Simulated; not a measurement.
The crystal is GaAs (4H polytype) (P6_3mc).

Symmetry: P6_3mc, No. 186, hexagonal system. Conventional cell: a = 3.996 Å, b = 3.996 Å, c = 13.093 Å, α = 90.00°, β = 90.00°, γ = 120.00°. Nearest to Ga lie 4 As at 2.45 Å. Nearest to Ga lie 4 As at 2.45 to 2.46 Å. As has 4 Ga at 2.45 Å nearest. Nearest to As lie 4 Ga at 2.45 to 2.46 Å. Farther neighbours are not listed.

```
Ga As
1.0
     3.99622    0.00000    0.00000
    -1.99811    3.46083    0.00000
     0.00000    0.00000   13.09296
Ga As
4 4
Direct
  0.00000 0.00000 0.00030
  0.33333 0.66667 0.24981
  0.00000 0.00000 0.50030
  0.66667 0.33333 0.74981
  0.00000 0.00000 0.18708
  0.33333 0.66667 0.43781
  0.00000 0.00000 0.68708
  0.66667 0.33333 0.93781
```

The structure was relaxed with PBEsol. This is not the form that GaAs usually takes at ambient conditions. The runs that relaxed it are not among those shown.

Gaps computed with an electronic-structure code without a self-energy: PBEsol 0.44 eV and HSE06 1.41 eV. The mean ε∞ by PBEsol perturbation theory is 13.67.

Question: What gap should G0W0 on PBEsol give (6×6×2 mesh, 540 empty bands, screening to 120 eV, PAW set soft_1 files)?

About 1.23 eV: on its mesh the run moves the gap from 0.44 eV by +0.79 eV. Among the scalar-relativistic levels given, HSE06 is nearest (+0.18 eV). One-shot corrections scale roughly with one over ε∞, here 0.07. Bands and cutoff are finite, so the gap is not at the basis limit. The miss can reach some tenths of an eV and take either sign; the mesh is an error of its own. The 6×6×2 mesh is coarse for this cell (its supercell is 24 Å along the shortest edge). The RPA ε∞ on it, from the PBEsol start, is 38.91 and 54.79; such meshes misread the long-range screening, most where the gap is narrow. The RPA ε∞ on this mesh reaches over 25; with a narrow direct gap a coarse mesh can overstate it, and the correction is then too small. The many-body steps are scalar-relativistic: spin-orbit coupling is not in them.

Measured cost of this study's runs, whether or not they are used above (GaAs, 8 atoms, k-mesh 6×6×2, cutoff 420 eV), all on 8 threads of Arm Neoverse V2, shared host:

| run | level | empty bands | screening cutoff | frequencies | wall time |
| --- | --- | --- | --- | --- | --- |
| SCF and bands | PBEsol | – | – | – | 6.5 s |
| G0W0 | PBEsol | 540 | 120 eV | contour deformation | 16 min |
| SCF and bands | HSE06 | – | – | – | 84 s |
| dielectric response | PBEsol | – | – | – | 2.1 min |

[Paths, hosts, dates, memory and timing lines, banners, echoed tables and standing remarks are left out of the program output.]

[Logs are printed without paths, hosts, clocks, repeated set-up lines and the standing remarks that a program may print on its own settings, such as how far it seeks lower states.]

[Runs of the session that timed out or met a known fault of the program may be left out.]

[Cells called generated may have been cut or substituted from an entry of the Crystallography Open Database or the Materials Project.]

[Hosts, paths, dates, database ids (printed as entryN), source tags and the programs' standing remarks are cut or masked in the printed files.]
